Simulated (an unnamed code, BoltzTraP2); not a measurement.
## Strain and the band edges of TiGe (invented, zincblende type)

Wanted: volume and shear deformation potentials of TiGe (invented, zincblende type), with elastic constants from the same runs. The cell was relaxed beforehand at this level; its volume lies 33.8 % under that of the starting entry.

Calculated with the unnamed code; DFT LDA, scalar-relativistic, plane waves, PAW.

## (1) Starting point

The structure is cubic, space group F-43m (No. 216). Conventional cell: a = 5.696 Å, b = 5.696 Å, c = 5.696 Å, α = 90.00°, β = 90.00°, γ = 90.00°. Nearest to Ti lie 4 Ge at 2.47 Å. Nearest to Ge lie 4 Ti at 2.47 Å. Farther neighbours are not listed.

## (2) Tighter thresholds

The runs that follow take small differences, which need a base closer to rest than an ordinary relaxation gives.

The input, input.yaml:

```yaml
crystal:
  lattice:
    - [0.0, 2.8477636782, 2.8477636782]
    - [2.8477636782, 0.0, 2.8477636782]
    - [2.8477636782, 2.8477636782, 0.0]
  atoms:
    - { symbol: Ti, position: [0.0, 0.0, 0.0] }
    - { symbol: Ge, position: [0.75, 0.75, 0.75] }
kpoints:
  mp_grid: { grid: [12, 12, 12] }
hamiltonian:
  xc: lda
scf:
  occupations: { method: gaussian, width: 0.01 }
output:
  forces: true
  stress: true
  eigenvalues: true
relax:
  adjacent_minimum: "off"
  f_tol: 0.001
  max_steps: 60
  cell: { stress_tol: 0.01 }
```

Started as:

```bash
dft run input.yaml --threads 2 --pin off --max-ram 5120MiB --backend cpu --events-out ev --progress --plain --runs-dir out
```

Numbers of over 12 decimals in the logs are rounded to 6 here.

Log:

```text
Engine: dft, aarch64-unknown-linux-gnu
Pseudopotentials: kind: paw
Pseudopotential: Ti, paw, valence charge 12, recommended cutoff 420 eV (normal), Ti.paw
Pseudopotential: Ge, paw, valence charge 14, recommended cutoff 420 eV (normal), Ge.paw
Functional definition: SPW92
  exchange = slater_x
  correlation = pw_c
Crystal: 2 atoms, lattice volume = 46.189 Å³
Basis set: ecut = 420 eV, 893 PW (Γ)
[...]
--- Relaxed structure (1 steps of the walk, 1 accepted, 1 SCFs on fresh bases) ---
  F+E_penalty+E_count = -6665.06961886 eV   max|allowed force component| = 1.885e-16 eV/Å   (the final SCF, on the basis selected at the relaxed cell)
  cell:  # Å, volume = 46.1893 Å³
    - [0.0, 2.8477636782, 2.8477636782]
    - [2.8477636782, 0.0, 2.8477636782]
    - [2.8477636782, 2.8477636782, 0.0]
  atoms:
    - { symbol: Ti, position: [0.0, 0.0, 0.0] }
    - { symbol: Ge, position: [0.75, 0.75, 0.75] }
[key lines of the parts left out:]
SCF converged after 9 iterations
Free energy (F): -6665.069619 eV
Fermi energy:    7.697415 eV
P = ⅓ Tr σ = 0.0093 GPa (0.093 kbar)
```

The job ended after 6.2 s (2 threads of Arm Neoverse V2, shared host; peak memory 0.38 GiB; 12 s of CPU time).

Little changed from the start: no atom moved by 0.005 Å and no cell edge by 0.1 %.

This step gave:

```
free energy                         : -6665.0696 eV
pressure                            : 0.009257 GPa
energy per atom                     : -3332.5348 eV
volume per atom                     : 23.09 Å³
VBM k                               : 0, -0.5, -0.5
CBM k                               : 0, -0.5, -0.5
gap on the ground-state mesh        : 0.09869 eV
direct gap on the ground-state mesh : 0.09869 eV
```

## (3) Effective masses

The curvature is taken from levels at small steps around each extremum, in 13 directions and at two step lengths.

input.yaml, the sections that differ from step 2:

```yaml
scf:
  occupations: { method: gaussian, width: 0.01 }
  n_extra_bands: 8
output:
  eigenvalues: true
  eigenstates:
    kpoints:
      - [0.0, -0.5, -0.5]
      - [0.0, -0.496374115, -0.496374115]
      - [0.003625885, -0.5, -0.496374115]
      - [0.003625885, -0.496374115, -0.5]
      - [0.002563888, -0.497436112, -0.494872224]
      - [-0.002563888, -0.497436112, -0.5]
      - [0.002563888, -0.494872224, -0.497436112]
      - [-0.002563888, -0.5, -0.497436112]
      [... 98 more points cut here ...]
checkpoint:
  read: start.run
  write: ck
  compress: false
  write_wavefunctions: false
  write_every: 100000
# crystal, kpoints, hamiltonian: as in step 2
# relax: removed
```

Log:

```text
[...]
Crystal: 2 atoms, lattice volume = 46.189 Å³
Basis set: ecut = 420 eV, 893 PW (Γ)
Bands: 21, of which v1, the nominal top of the filled ones, is band 13 counted from 1 (12 counted from 0)
Symmetry: 24 space group operations
[...]
k-points: 72 of 1728 (time reversal used)
[...]
--- Band table (eV; the first three rows and the last of 72) ---
  k-point 0: bands = [... 9 lower, -1.2938, 6.5616, 6.5616, 6.5616, 8.6836, 8.6836, 12.7975, 14.2585, ... 4 higher]
  k-point 1: bands = [... 9 lower, -1.2199, 6.4400, 6.5908, 6.5908, 8.6653, 8.6653, 12.7200, 13.9386, ... 4 higher]
  k-point 2: bands = [... 9 lower, -1.0079, 6.1258, 6.6658, 6.6658, 8.6331, 8.6331, 12.0043, 13.6512, ... 4 higher]
  k-point 71: bands = [... 9 lower, 0.5962, 5.6014, 6.2382, 7.4233, 7.8347, 8.7711, 9.2115, 9.7887, ... 4 higher]
[key lines of the parts left out:]
SCF converged after 6 iterations
Free energy (F): -6665.069619 eV
Fermi energy:    7.697415 eV
```

Wall time 6.9 s (2 threads); peak memory 0.37 GiB; 14 s of CPU time.

Numbers from this step:

```
gap                             : 0.0987 eV
least direct gap at the extrema : 0.0987 eV
```

Principal masses from central differences at 0.008 and 0.03 1/Å; none where several bands meet, where no mass tensor could be fitted or where the gap at the point is too small for a parabola. Band extrema:

| band | point | k1 | k2 | k3 | valleys in the zone | degeneracy | E - E_VBM (eV) | direct gap there (eV) | m1 (m_e) | m2 (m_e) | m3 (m_e) | DOS mass of one valley (m_e) | conductivity mass (m_e) | non-parabolicity (1/eV) |
| --- | --- | --- | --- | --- | --- | --- | --- | --- | --- | --- | --- | --- | --- | --- |
| conduction | X | 0 | -0.5 | -0.5 | 3 | 1 | 0.0987 | 0.0987 | - | - | - | - | - | - |
| valence | X | 0 | -0.5 | -0.5 | 3 | 2 | 0 | 0.0987 | - | - | - | - | - | - |

The refined gap is 0.099 eV, within a few meV of the value on the ground-state mesh.

## (4) Strained cell: uniform, +0.5 %

Uniform scaling of the cell gives the volume potentials and the stiffness against it.

The cell differs from the one that the last finished run ended in (a 4.027 → 4.047 Å, b 4.027 → 4.047 Å, c 4.027 → 4.047 Å).

The input, input.yaml:

```yaml
crystal:
  lattice:
    - [0.0, 2.8620024966, 2.8620024966]
    - [2.8620024966, 0.0, 2.8620024966]
    - [2.8620024966, 2.8620024966, 0.0]
  atoms:
    - { symbol: Ti, position: [0.0, 0.0, 0.0] }
    - { symbol: Ge, position: [0.75, 0.75, 0.75] }
kpoints:
  mp_grid: { grid: [8, 8, 8] }
hamiltonian:
  xc: lda
scf:
  occupations: { method: gaussian, width: 0.01 }
  n_extra_bands: 7
output:
  forces: true
  stress: true
  eigenvalues: true
  eigenstates:
    kpoints:
      - [0.0, 0.5, 0.5]
      - [0.5, 0.0, 0.5]
      - [0.5, 0.5, 0.0]
      - [0.0, 0.5, 0.5]
      - [0.5, 0.0, 0.5]
      - [0.5, 0.5, 0.0]
  write_potential: true
  volumetric_format: npy
```

Log:

```text
[...]
Crystal: 2 atoms, lattice volume = 46.886 Å³
Basis set: ecut = 420 eV, 941 PW (Γ)
Bands: 20, of which v1, the nominal top of the filled ones, is band 13 counted from 1 (12 counted from 0)
Symmetry: 24 space group operations
[...]
k-points: 29 of 512 (time reversal used)
[...]
k-point 0: bands = [... 9 lower, -1.4104, 6.4094, 6.4094, 6.4094, 8.4993, 8.4993, 12.5370, 13.9838, ... 3 higher]
  k-point 1: bands = [... 9 lower, -1.2495, 6.1509, 6.4709, 6.4709, 8.4648, 8.4648, 12.1982, 13.5903, ... 3 higher]
  k-point 2: bands = [... 9 lower, -0.8176, 5.5751, 6.5959, 6.5959, 8.4572, 8.4572, 10.7151, 12.8824, ... 3 higher]
  k-point 28: bands = [... 9 lower, 0.4391, 5.4687, 6.0714, 7.2609, 7.6632, 8.5811, 9.0112, 9.5802, ... 3 higher]
[key lines of the parts left out:]
SCF converged after 6 iterations
Free energy (F): -6665.068027 eV
Fermi energy:    7.530296 eV
P = ⅓ Tr σ = -1.0327 GPa (-10.327 kbar)
```

It took 1.8 s on 2 threads; peak memory 0.43 GiB.

From the run's Fermi level; bands 1 to 13 are filled. Levels at the listed points:

| k1 | k2 | k3 | band 11 (eV) | band 12 (eV) | band 13 (eV) | band 14 (eV) | band 15 (eV) | band 16 (eV) |
| --- | --- | --- | --- | --- | --- | --- | --- | --- |
| 0 | 0.5 | 0.5 | -2.878 | -0.0612 | -0.0612 | 0.0606 | 1.364 | 1.704 |
| 0.5 | 0 | 0.5 | -2.878 | -0.0612 | -0.0612 | 0.0606 | 1.364 | 1.704 |
| 0.5 | 0.5 | 0 | -2.878 | -0.0612 | -0.0612 | 0.0606 | 1.364 | 1.704 |
| 0 | 0.5 | 0.5 | -2.878 | -0.0612 | -0.0612 | 0.0606 | 1.364 | 1.704 |
| 0.5 | 0 | 0.5 | -2.878 | -0.0612 | -0.0612 | 0.0606 | 1.364 | 1.704 |
| 0.5 | 0.5 | 0 | -2.878 | -0.0612 | -0.0612 | 0.0606 | 1.364 | 1.704 |

The pressure is -1.03 GPa.

The run ends at a pressure of -1.03 GPa.

## (5) Strained cell: uniform, -0.5 %

The opposite sign, so that central differences cancel the even orders.

The cell differs from the one that the last finished run ended in (a 4.047 → 4.007 Å, b 4.047 → 4.007 Å, c 4.047 → 4.007 Å).

Changes to input.yaml since step 4:

```diff
@@ -2,5 +2,5 @@
   lattice:
-    - [0.0, 2.8620024966, 2.8620024966]
-    - [2.8620024966, 0.0, 2.8620024966]
-    - [2.8620024966, 2.8620024966, 0.0]
+    - [0.0, 2.8335248598, 2.8335248598]
+    - [2.8335248598, 0.0, 2.8335248598]
+    - [2.8335248598, 2.8335248598, 0.0]
   atoms:
```

Log:

```text
[...]
Crystal: 2 atoms, lattice volume = 45.500 Å³
Basis set: ecut = 420 eV, 893 PW (Γ)
Bands: 20, of which v1, the nominal top of the filled ones, is band 13 counted from 1 (12 counted from 0)
Symmetry: 24 space group operations
[...]
k-points: 29 of 512 (time reversal used)
[...]
k-point 0: bands = [... 9 lower, -1.1766, 6.7170, 6.7170, 6.7170, 8.8732, 8.8732, 13.0616, 14.5377, ... 3 higher]
  k-point 1: bands = [... 9 lower, -1.0094, 6.4539, 6.7811, 6.7811, 8.8363, 8.8363, 12.7185, 14.1156, ... 3 higher]
  k-point 2: bands = [... 9 lower, -0.5598, 5.8679, 6.9110, 6.9110, 8.8277, 8.8277, 11.1819, 13.4056, ... 3 higher]
  k-point 28: bands = [... 9 lower, 0.7542, 5.7361, 6.4076, 7.5879, 8.0114, 8.9666, 9.4175, 10.0032, ... 3 higher]
[key lines of the parts left out:]
SCF converged after 6 iterations
Free energy (F): -6665.068060 eV
Fermi energy:    7.868386 eV
P = ⅓ Tr σ = 1.0807 GPa (10.807 kbar)
```

Wall time 1.8 s (2 threads); peak memory 0.43 GiB; 3.4 s of CPU time.

From the run's Fermi level; bands 1 to 13 are filled. Levels at the listed points:

| k1 | k2 | k3 | band 11 (eV) | band 12 (eV) | band 13 (eV) | band 14 (eV) | band 15 (eV) | band 16 (eV) |
| --- | --- | --- | --- | --- | --- | --- | --- | --- |
| 0 | 0.5 | 0.5 | -2.955 | -0.0386 | -0.0386 | 0.0378 | 1.419 | 1.797 |
| 0.5 | 0 | 0.5 | -2.955 | -0.0386 | -0.0386 | 0.0378 | 1.419 | 1.797 |
| 0.5 | 0.5 | 0 | -2.955 | -0.0386 | -0.0386 | 0.0378 | 1.419 | 1.797 |
| 0 | 0.5 | 0.5 | -2.955 | -0.0386 | -0.0386 | 0.0378 | 1.419 | 1.797 |
| 0.5 | 0 | 0.5 | -2.955 | -0.0386 | -0.0386 | 0.0378 | 1.419 | 1.797 |
| 0.5 | 0.5 | 0 | -2.955 | -0.0386 | -0.0386 | 0.0378 | 1.419 | 1.797 |

The pressure is 1.08 GPa.

The run ends at a pressure of 1.08 GPa.

## (6) Strained cell: along z, +0.5 %

A stretch along z lowers the symmetry: it can split degenerate edges and shift valleys on the z axis against those on x and y.

The cell differs from the one that the last finished run ended in (a 4.007 → 4.037 Å, b 4.007 → 4.037 Å, c 4.007 → 4.027 Å).

Changes to input.yaml since step 5:

```diff
@@ -2,5 +2,5 @@
   lattice:
-    - [0.0, 2.8335248598, 2.8335248598]
-    - [2.8335248598, 0.0, 2.8335248598]
-    - [2.8335248598, 2.8335248598, 0.0]
+    - [0.0, 2.8477636782, 2.8620024966]
+    - [2.8477636782, 0.0, 2.8620024966]
+    - [2.8477636782, 2.8477636782, 0.0]
   atoms:
```

Log:

```text
[...]
Crystal: 2 atoms, lattice volume = 46.420 Å³
Basis set: ecut = 420 eV, 909 PW (Γ)
Bands: 20, of which v1, the nominal top of the filled ones, is band 13 counted from 1 (12 counted from 0)
Symmetry: 8 space group operations
[...]
k-points: 59 of 512 (time reversal used)
[...]
k-point 0: bands = [... 9 lower, -1.3334, 6.5058, 6.5134, 6.5134, 8.6138, 8.6312, 12.7102, 14.1534, ... 3 higher]
  k-point 1: bands = [... 9 lower, -1.1705, 6.2507, 6.5698, 6.5766, 8.5795, 8.5949, 12.3696, 13.7624, ... 3 higher]
  k-point 2: bands = [... 9 lower, -0.7327, 5.6716, 6.6936, 6.7060, 8.5750, 8.5837, 10.8688, 13.0458, ... 3 higher]
  k-point 58: bands = [... 9 lower, 0.5343, 4.7288, 7.6020, 7.6020, 7.6850, 9.0248, 9.3630, 9.7089, ... 3 higher]
[key lines of the parts left out:]
SCF converged after 6 iterations
Free energy (F): -6665.070093 eV
Fermi energy:    7.643945 eV
P = ⅓ Tr σ = -0.3576 GPa (-3.576 kbar)
```

It took 3.3 s on 2 threads; peak memory 0.43 GiB; 6.4 s of CPU time.

From the run's Fermi level; bands 1 to 13 are filled. Levels at the listed points:

| k1 | k2 | k3 | band 11 (eV) | band 12 (eV) | band 13 (eV) | band 14 (eV) | band 15 (eV) | band 16 (eV) |
| --- | --- | --- | --- | --- | --- | --- | --- | --- |
| 0 | 0.5 | 0.5 | -2.901 | -0.0708 | -0.0559 | 0.0559 | 1.379 | 1.739 |
| 0.5 | 0 | 0.5 | -2.901 | -0.0708 | -0.0559 | 0.0559 | 1.379 | 1.739 |
| 0.5 | 0.5 | 0 | -2.915 | -0.0419 | -0.0419 | 0.0411 | 1.381 | 1.719 |
| 0 | 0.5 | 0.5 | -2.901 | -0.0708 | -0.0559 | 0.0559 | 1.379 | 1.739 |
| 0.5 | 0 | 0.5 | -2.901 | -0.0708 | -0.0559 | 0.0559 | 1.379 | 1.739 |
| 0.5 | 0.5 | 0 | -2.915 | -0.0419 | -0.0419 | 0.0411 | 1.381 | 1.719 |

The run ends at a pressure of -0.36 GPa.

## (7) Strained cell: along z, -0.5 %

The same strain reversed: the difference of the two runs gives the linear term.

The cell differs from the one that the last finished run ended in (a 4.037 → 4.017 Å, b 4.037 → 4.017 Å, γ 59.8 → 60.2°).

Changes to input.yaml since step 6:

```diff
@@ -2,4 +2,4 @@
   lattice:
-    - [0.0, 2.8477636782, 2.8620024966]
-    - [2.8477636782, 0.0, 2.8620024966]
+    - [0.0, 2.8477636782, 2.8335248598]
+    - [2.8477636782, 0.0, 2.8335248598]
     - [2.8477636782, 2.8477636782, 0.0]
```

Log:

```text
[...]
Crystal: 2 atoms, lattice volume = 45.958 Å³
Basis set: ecut = 420 eV, 893 PW (Γ)
Bands: 20, of which v1, the nominal top of the filled ones, is band 13 counted from 1 (12 counted from 0)
Symmetry: 8 space group operations
[...]
k-points: 59 of 512 (time reversal used)
[...]
k-point 0: bands = [... 9 lower, -1.2555, 6.6108, 6.6108, 6.6184, 8.7383, 8.7559, 12.8851, 14.3446, ... 3 higher]
  k-point 1: bands = [... 9 lower, -1.0904, 6.3517, 6.6731, 6.6800, 8.7032, 8.7188, 12.5431, 13.9381, ... 3 higher]
  k-point 2: bands = [... 9 lower, -0.6468, 5.7692, 6.7986, 6.8111, 8.6983, 8.7072, 11.0244, 13.2203, ... 3 higher]
  k-point 58: bands = [... 9 lower, 0.6542, 4.8351, 7.6935, 7.6935, 7.8100, 9.1537, 9.5335, 9.8310, ... 3 higher]
[key lines of the parts left out:]
SCF converged after 6 iterations
Free energy (F): -6665.070121 eV
Fermi energy:    7.758839 eV
P = ⅓ Tr σ = 0.3467 GPa (3.467 kbar)
```

The job ended after 3.3 s (2 threads; peak memory 0.43 GiB).

From the run's Fermi level; bands 1 to 13 are filled. Levels at the listed points:

| k1 | k2 | k3 | band 11 (eV) | band 12 (eV) | band 13 (eV) | band 14 (eV) | band 15 (eV) | band 16 (eV) |
| --- | --- | --- | --- | --- | --- | --- | --- | --- |
| 0 | 0.5 | 0.5 | -2.938 | -0.0513 | -0.0361 | 0.0361 | 1.396 | 1.755 |
| 0.5 | 0 | 0.5 | -2.938 | -0.0513 | -0.0361 | 0.0361 | 1.396 | 1.755 |
| 0.5 | 0.5 | 0 | -2.924 | -0.0653 | -0.0653 | 0.0512 | 1.395 | 1.775 |
| 0 | 0.5 | 0.5 | -2.938 | -0.0513 | -0.0361 | 0.0361 | 1.396 | 1.755 |
| 0.5 | 0 | 0.5 | -2.938 | -0.0513 | -0.0361 | 0.0361 | 1.396 | 1.755 |
| 0.5 | 0.5 | 0 | -2.924 | -0.0653 | -0.0653 | 0.0512 | 1.395 | 1.775 |

The run ends at a pressure of 0.35 GPa.

## (8) Strained cell: shear along [111], +0.5 %

A shear along [111] gives the trigonal potential and C44. The ions follow it, since the sublattices can shift against each other.

The cell differs from the one that the last finished run ended in (a 4.017 → 4.048 Å, b 4.017 → 4.048 Å, c 4.027 → 4.048 Å, α 59.9 → 59.3°, β 59.9 → 59.3°, γ 60.2 → 59.3°).

input.yaml, the sections that differ from step 7:

```yaml
crystal:
  lattice:
    - [0.0284776368, 2.8620024966, 2.8620024966]
    - [2.8620024966, 0.0284776368, 2.8620024966]
    - [2.8620024966, 2.8620024966, 0.0284776368]
  atoms:
    - { symbol: Ti, position: [0.0, 0.0, 0.0] }
    - { symbol: Ge, position: [0.75, 0.75, 0.75] }
relax:
  adjacent_minimum: "off"
  f_tol: 0.002
  max_steps: 30
# kpoints, hamiltonian, scf, output: as in step 7
```

Log:

```text
[...]
k-point 64: bands = [... 9 lower, 0.0754, 4.8360, 6.8918, 6.8918, 8.9059, 8.9059, 9.1430, 12.0967, ... 3 higher]
--- Relaxed structure (3 steps of the walk, 3 accepted, 0 SCFs on fresh bases) ---
  F+E_penalty+E_count = -6665.07107520 eV   max|allowed force component| = 1.868e-3 eV/Å
  atoms:
    - { symbol: Ti, position: [-0.0014023, -0.0014023, -0.0014023] }
    - { symbol: Ge, position: [0.751402, 0.751402, 0.751402] }
[key lines of the parts left out:]
SCF converged after 6 iterations
Free energy (F): -6665.071075 eV
Fermi energy:    7.722203 eV
P = ⅓ Tr σ = -0.0347 GPa (-0.347 kbar)
```

The job ended after 8.9 s (2 threads; peak memory 0.43 GiB; 17 s of CPU time).

[end of part 1 of 2]

[Launcher and loader lines and one remark on files are left out of these logs.]

[Logs are printed without paths, hosts, clocks, repeated set-up lines and the standing remarks that a program may print on its own settings, such as how far it seeks lower states.]

[Hosts, paths, dates, database ids (printed as entryN), source tags and the programs' standing remarks are cut or masked in the printed files.]
